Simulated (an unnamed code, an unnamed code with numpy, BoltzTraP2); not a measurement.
## What limits the mobility in TlAgF2 (invented, alpha-NaFeO2 type)

The structure is trigonal, space group R-3m (No. 166). Conventional cell: a = 3.884 Å, b = 3.884 Å, c = 14.203 Å, α = 90.00°, β = 90.00°, γ = 120.00°. Ag has 6 F at 2.42 Å nearest. Nearest to Tl lie 6 F at 2.68 Å. F has 3 Ag at 2.42 Å nearest. Farther neighbours and most contacts between anions are not listed.

```yaml
method: DFT LDA, scalar-relativistic, plane waves, PAW
program: the unnamed code and the unnamed code with numpy post-processing
settings_of_one_run: cutoff 420 eV, 9×9×9 k-mesh, fixed occupations
cost: 3 runs, 5.2 min in all on 2 threads of AMD EPYC 7R43, shared host (the runs of this entry)
notes: The structure was built from a prototype and need not be the compound’s stable phase. The continuum model cannot tell whether a carrier traps itself on a few atoms, as holes do in many halides and oxides. Two models stand side by side: the polaron model dresses the carrier and counts polar modes alone, while the relaxation-time model keeps the bare mass and adds acoustic and impurity scattering, so their mobilities need not agree. Hellwarth’s formula also reads low where kT is well under the phonon energy, by about 3kT/2ħω. These are closed-form models on parabolic, isotropic bands, good for trends. They leave out intervalley, optical deformation and piezoelectric scattering, so where polar coupling is weak the mobilities can be several times too high, for holes up to ten times. Semilocal functionals usually give gaps that are too small, and light masses that are too light along with them. Spin–orbit coupling is left out, which can shift and split bands of the heavier elements. The structure was built on a prototype and is not known to exist; its stability against other structures was not tested.
electron_polaron: α = 1.95, binding 62 meV, Hellwarth mobility (polar modes) 33.7 cm²/Vs at 300 K
hole_polaron: α = 3.79, binding 124 meV, Hellwarth mobility (polar modes) 3.45 cm²/Vs at 300 K
electron_mobility_model_300_k_1e17_cm_minus3: 56.2 cm²/Vs
electron_hydrogenic_level: 4.6 meV, effective-mass donor or acceptor, conductivity mass and static constant
electron_bohr_radius: 46.4 Å
hole_hydrogenic_level: 14.9 meV, effective-mass donor or acceptor, conductivity mass and static constant
hole_bohr_radius: 14.3 Å
wannier_exciton_binding: 125, 3.51 meV, with eps_inf and with eps_static
```

The relaxation-time mobilities include in-scattering, computed again from the inputs after a first pass without it. Both carriers couple with intermediate strength, and form large polarons of raised mass.

[Launcher and loader lines and one remark on files are left out of these logs.]

[Logs are printed without paths, hosts, clocks, repeated set-up lines and the standing remarks that a program may print on its own settings, such as how far it seeks lower states.]

[Hosts, paths, dates, database ids (printed as entryN), source tags and the programs' standing remarks are cut or masked in the printed files.]
